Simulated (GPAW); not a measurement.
# A carbon nanotube (4, 4); a Ti atom over a ring: transmission at several levels, part 2 of 2

Aim: T(E), conductance and thermopower of a carbon nanotube (4, 4); a Ti atom over a ring, and what cheaper settings cost in accuracy.

GPAW 26.7.0; GPAW LCAO, PAW setups; Landauer transmission from Green's functions with principal layers (ASE), zero bias.

So far, conductance (G₀): step 2 (GPAW, szp, PBE, GPAW) 1.54; step 3 (basis sz(dzp), PBE, GPAW) 1.55; step 4 (revPBE) 1.55.

## 7. Other settings

One more run, with changed settings.

This step: GPAW LCAO, PAW setups; Landauer transmission from Green's functions with principal layers (ASE), zero bias (GPAW 26.7.0).

Input file run.py:

```python
import json
import numpy as np
from ase import Atoms
from ase.transport.calculators import TransportCalculator
from gpaw import GPAW, FermiDirac
from gpaw.lcao.tools import get_lcao_hamiltonian
from scipy.linalg import eigh

# The junction with lead layers at both ends, along the third cell vector
device = Atoms(
    ['C', 'C', 'C', 'C', 'C', 'C', 'C', 'C', 'C', 'C', 'C', 'C', 'C', 'C', 'C', 'C', 'C', 'C', 'C', 'C', 'C', 'C', 'C', 'C', 'C', 'C', 'C', 'C', 'C', 'C', 'C', 'C', 'C', 'C', 'C', 'C', 'C', 'C', 'C', 'C', 'C', 'C', 'C', 'C', 'C', 'C', 'C', 'C', 'C', 'C', 'C', 'C', 'C', 'C', 'C', 'C', 'C', 'C', 'C', 'C', 'C', 'C', 'C', 'C', 'C', 'C', 'C', 'C', 'C', 'C', 'C', 'C', 'C', 'C', 'C', 'C', 'C', 'C', 'C', 'C', 'C', 'C', 'C', 'C', 'C', 'C', 'C', 'C', 'C', 'C', 'C', 'Ti', 'C', 'C', 'C', 'C', 'C', 'C', 'C', 'C', 'C', 'C', 'C', 'C', 'C', 'C', 'C', 'C', 'C', 'C', 'C', 'C', 'C', 'C', 'C', 'C', 'C', 'C', 'C', 'C', 'C', 'C', 'C', 'C', 'C', 'C', 'C', 'C', 'C', 'C', 'C', 'C', 'C', 'C', 'C', 'C', 'C', 'C', 'C', 'C', 'C', 'C', 'C', 'C', 'C', 'C', 'C', 'C', 'C', 'C', 'C', 'C', 'C', 'C', 'C', 'C', 'C', 'C', 'C', 'C', 'C', 'C', 'C', 'C', 'C', 'C', 'C', 'C', 'C', 'C', 'C', 'C', 'C', 'C', 'C', 'C', 'C', 'C', 'C', 'C', 'C', 'C', 'C', 'C', 'C', 'C', 'C', 'C', 'C', 'C', 'C', 'C', 'C'],
    positions=[
        [4.00000, 6.71200, 0.61488],
        [4.36334, 5.35600, 0.61488],
        [5.35600, 9.06066, 0.61488],
        [6.71200, 9.42400, 0.61488],
        [6.71200, 4.00000, 0.61488],
        [8.06800, 4.36334, 0.61488],
        [9.06066, 8.06800, 0.61488],
        [9.42400, 6.71200, 0.61488],
        [4.09241, 7.41392, 1.84463],
        [4.79433, 8.62967, 1.84463],
        [4.79433, 4.79433, 1.84463],
        [6.01008, 4.09241, 1.84463],
        [7.41392, 9.33159, 1.84463],
        [8.62967, 8.62967, 1.84463],
        [8.62967, 4.79433, 1.84463],
        [9.33159, 6.01008, 1.84463],
        [4.00000, 6.71200, 3.07439],
        [4.36334, 5.35600, 3.07439],
        [5.35600, 9.06066, 3.07439],
        [6.71200, 9.42400, 3.07439],
        [6.71200, 4.00000, 3.07439],
        [8.06800, 4.36334, 3.07439],
        [9.06066, 8.06800, 3.07439],
        [9.42400, 6.71200, 3.07439],
        [4.09241, 7.41392, 4.30415],
        [4.79433, 8.62967, 4.30415],
        [4.79433, 4.79433, 4.30415],
        [6.01008, 4.09241, 4.30415],
        [7.41392, 9.33159, 4.30415],
        [8.62967, 8.62967, 4.30415],
[... 157 atom lines left out ...]
        [4.79433, 4.79433, 28.89927],
        [6.01008, 4.09241, 28.89927],
        [7.41392, 9.33159, 28.89927],
        [8.62967, 8.62967, 28.89927],
        [8.62967, 4.79433, 28.89927],
        [9.33159, 6.01008, 28.89927]],
    cell=[[13.424, 0.0, 0.0], [0.0, 13.424, 0.0], [0.0, 0.0, 29.51415]],
    pbc=True,
    magmoms=[0.0, 0.0, 0.0, 0.0, 0.0, 0.0, 0.0, 0.0, 0.0, 0.0, 0.0, 0.0, 0.0, 0.0, 0.0, 0.0, 0.0, 0.0, 0.0, 0.0, 0.0, 0.0, 0.0, 0.0, 0.0, 0.0, 0.0, 0.0, 0.0, 0.0, 0.0, 0.0, 0.0, 0.0, 0.0, 0.0, 0.0, 0.0, 0.0, 0.0, 0.0, 0.0, 0.0, 0.0, 0.0, 0.0, 0.0, 0.0, 0.0, 0.0, 0.0, 0.0, 0.0, 0.0, 0.0, 0.0, 0.0, 0.0, 0.0, 0.0, 0.0, 0.0, 0.0, 0.0, 0.0, 0.0, 0.0, 0.0, 0.0, 0.0, 0.0, 0.0, 0.0, 0.0, 0.0, 0.0, 0.0, 0.0, 0.0, 0.0, 0.0, 0.0, 0.0, 0.0, 0.0, 0.0, 0.0, 0.0, 0.0, 0.0, 0.0, 0.0, 0.0, 0.0, 0.0, 0.0, 0.0, 0.5, 0.0, 0.0, 0.0, 0.0, 0.0, 0.5, 0.0, 0.0, 0.0, 0.0, 0.5, 0.0, 0.0, 0.0, 0.0, 0.0, 0.0, 0.0, 0.0, 0.0, 0.0, 0.0, 0.0, 0.0, 0.0, 0.0, 0.0, 0.0, 0.0, 0.0, 0.0, 0.0, 0.0, 0.0, 0.0, 0.0, 0.0, 0.0, 0.0, 0.0, 0.0, 0.0, 0.0, 0.0, 0.0, 0.0, 0.0, 0.0, 0.0, 0.0, 0.0, 0.0, 0.0, 0.0, 0.0, 0.0, 0.0, 0.0, 0.0, 0.0, 0.0, 0.0, 0.0, 0.0, 0.0, 0.0, 0.0, 0.0, 0.0, 0.0, 0.0, 0.0, 0.0, 0.0, 0.0, 0.0, 0.0, 0.0, 0.0, 0.0, 0.0, 0.0, 0.0, 0.0, 0.0, 0.0, 0.0, 0.0, 0.0, 0.0, 0.0, 0.0, 0.0, 0.0, 0.0])

# One principal layer of the lead: the first 48 atoms of the device
lead = Atoms(
    ['C', 'C', 'C', 'C', 'C', 'C', 'C', 'C', 'C', 'C', 'C', 'C', 'C', 'C', 'C', 'C', 'C', 'C', 'C', 'C', 'C', 'C', 'C', 'C', 'C', 'C', 'C', 'C', 'C', 'C', 'C', 'C', 'C', 'C', 'C', 'C', 'C', 'C', 'C', 'C', 'C', 'C', 'C', 'C', 'C', 'C', 'C', 'C'],
    positions=[
        [4.00000, 6.71200, 0.61488],
        [4.36334, 5.35600, 0.61488],
        [5.35600, 9.06066, 0.61488],
        [6.71200, 9.42400, 0.61488],
        [6.71200, 4.00000, 0.61488],
        [8.06800, 4.36334, 0.61488],
        [9.06066, 8.06800, 0.61488],
        [9.42400, 6.71200, 0.61488],
        [4.09241, 7.41392, 1.84463],
        [4.79433, 8.62967, 1.84463],
        [4.79433, 4.79433, 1.84463],
        [6.01008, 4.09241, 1.84463],
        [7.41392, 9.33159, 1.84463],
        [8.62967, 8.62967, 1.84463],
        [8.62967, 4.79433, 1.84463],
        [9.33159, 6.01008, 1.84463],
        [4.00000, 6.71200, 3.07439],
        [4.36334, 5.35600, 3.07439],
        [5.35600, 9.06066, 3.07439],
        [6.71200, 9.42400, 3.07439],
        [6.71200, 4.00000, 3.07439],
        [8.06800, 4.36334, 3.07439],
        [9.06066, 8.06800, 3.07439],
        [9.42400, 6.71200, 3.07439],
        [4.09241, 7.41392, 4.30415],
        [4.79433, 8.62967, 4.30415],
        [4.79433, 4.79433, 4.30415],
        [6.01008, 4.09241, 4.30415],
        [7.41392, 9.33159, 4.30415],
        [8.62967, 8.62967, 4.30415],
        [8.62967, 4.79433, 4.30415],
        [9.33159, 6.01008, 4.30415],
        [4.00000, 6.71200, 5.53390],
        [4.36334, 5.35600, 5.53390],
        [5.35600, 9.06066, 5.53390],
        [6.71200, 9.42400, 5.53390],
        [6.71200, 4.00000, 5.53390],
        [8.06800, 4.36334, 5.53390],
        [9.06066, 8.06800, 5.53390],
        [9.42400, 6.71200, 5.53390],
        [4.09241, 7.41392, 6.76366],
        [4.79433, 8.62967, 6.76366],
        [4.79433, 4.79433, 6.76366],
        [6.01008, 4.09241, 6.76366],
        [7.41392, 9.33159, 6.76366],
        [8.62967, 8.62967, 6.76366],
        [8.62967, 4.79433, 6.76366],
        [9.33159, 6.01008, 6.76366]],
    cell=[[13.424, 0.0, 0.0], [0.0, 13.424, 0.0], [0.0, 0.0, 7.37854]],
    pbc=True,
    magmoms=[0.0, 0.0, 0.0, 0.0, 0.0, 0.0, 0.0, 0.0, 0.0, 0.0, 0.0, 0.0, 0.0, 0.0, 0.0, 0.0, 0.0, 0.0, 0.0, 0.0, 0.0, 0.0, 0.0, 0.0, 0.0, 0.0, 0.0, 0.0, 0.0, 0.0, 0.0, 0.0, 0.0, 0.0, 0.0, 0.0, 0.0, 0.0, 0.0, 0.0, 0.0, 0.0, 0.0, 0.0, 0.0, 0.0, 0.0, 0.0])

settings = dict(mode='lcao', basis='szp(dzp)', xc='PBE', h=0.2,
                occupations=FermiDirac(0.1), maxiter=100,
                mixer=dict(beta=0.05, nmaxold=8, weight=100.0),
                convergence=dict(density=0.0001))
energies = np.arange(-2, 2 + 1e-9, 0.05)
eta = 0.5
n1, n2 = 1, 1
# k and -k transmit alike, so half of the mesh across the current serves
mesh = [(i, j) for i in range(n1) for j in range(n2) if (i, j) <= (-i % n1, -j % n2)]
weights = np.array([1 if (i, j) == (-i % n1, -j % n2) else 2 for i, j in mesh]) / (n1 * n2)

# [... helper functions left out ...]
fermi_lead = ground_state(lead, (1, 1, 15), 'lead.txt')
fermi_device = ground_state(device, (1, 1, 3), 'device.txt')
# [... loop over the mesh left out, but for ...]
        # Shift the lead onto the potential of the device's first layer
        shift = ((H[:, 0, 0] - H0[:, 0, 0]) / S0[0, 0]).real.mean()
# [...]
kT = 8.617333e-5 * 300
bias = [0.1, 0.2, 0.5, 1.0, 1.5, 2.0]
# [... integrals and printing left out ...]
```

Launch:

```sh
$ OMP_NUM_THREADS=1 OPENBLAS_NUM_THREADS=1 python run.py
```

The job ended after 1.9 h (1 thread of Arm Neoverse V1, shared host; peak memory 5 GiB).

The run finished. A setting was moved off its sound value on purpose, so it serves as a test and not as the result.

The fault put into the input: a broadening of tenths of an eV (eta = 0.5).

Side by side:

| quantity | this run | sound run | difference |
| --- | --- | --- | --- |
| conductance (G₀) | 0.0020485 | 1.5364 | -1.53 |
| thermopower (μV/K) | 6.5879 | 9.4002 | -2.81 |
| transmission at the Fermi level, spin up | 0.0020343 | 1.5397 | -1.54 |
| transmission at the Fermi level, spin down | 0.0020430 | 1.5675 | -1.57 |

One result that differs is the transmission at the Fermi level, spin down, 0.00204 against 1.57.

## 8. Outcome

| Item | Value |
| --- | --- |
| conductance | 1.54 G₀ |
| transmission at the Fermi level, mean of the spins | 1.55 |
| thermopower | 9.40 μV/K |

In the szp basis the junction conducts 1.54 G₀ at 300 K, with T = 1.55 as the mean of the two spins at the Fermi level; the sz basis reaches that conductance within 10 %. The positive thermopower says that the thermally weighted transmission is larger below the Fermi level, as for hole-like transport. Measured against the first run (szp), the nearest curve is that of szp-revPBE (r.m.s. 0.73) and the farthest that of sz (2.3). Over the compared runs wall time goes from 1454 s (sz) to 7694 s (szp), on a shared host. The geometry was built from estimated bond lengths and not relaxed, so the numbers describe this model structure. The currents use the zero-bias T(E) throughout, which holds only while the bias is small against the distance to the nearest feature. One magnetic start was tried; another order may lie lower. The energy step is wider than the thermal energy, so the conductance and thermopower rest on interpolation of T(E).

[Logs are printed without paths, hosts, clocks, repeated set-up lines and the standing remarks that a program may print on its own settings, such as how far it seeks lower states.]

[Hosts, paths, dates, database ids (printed as entryN), source tags and the programs' standing remarks are cut or masked in the printed files.]
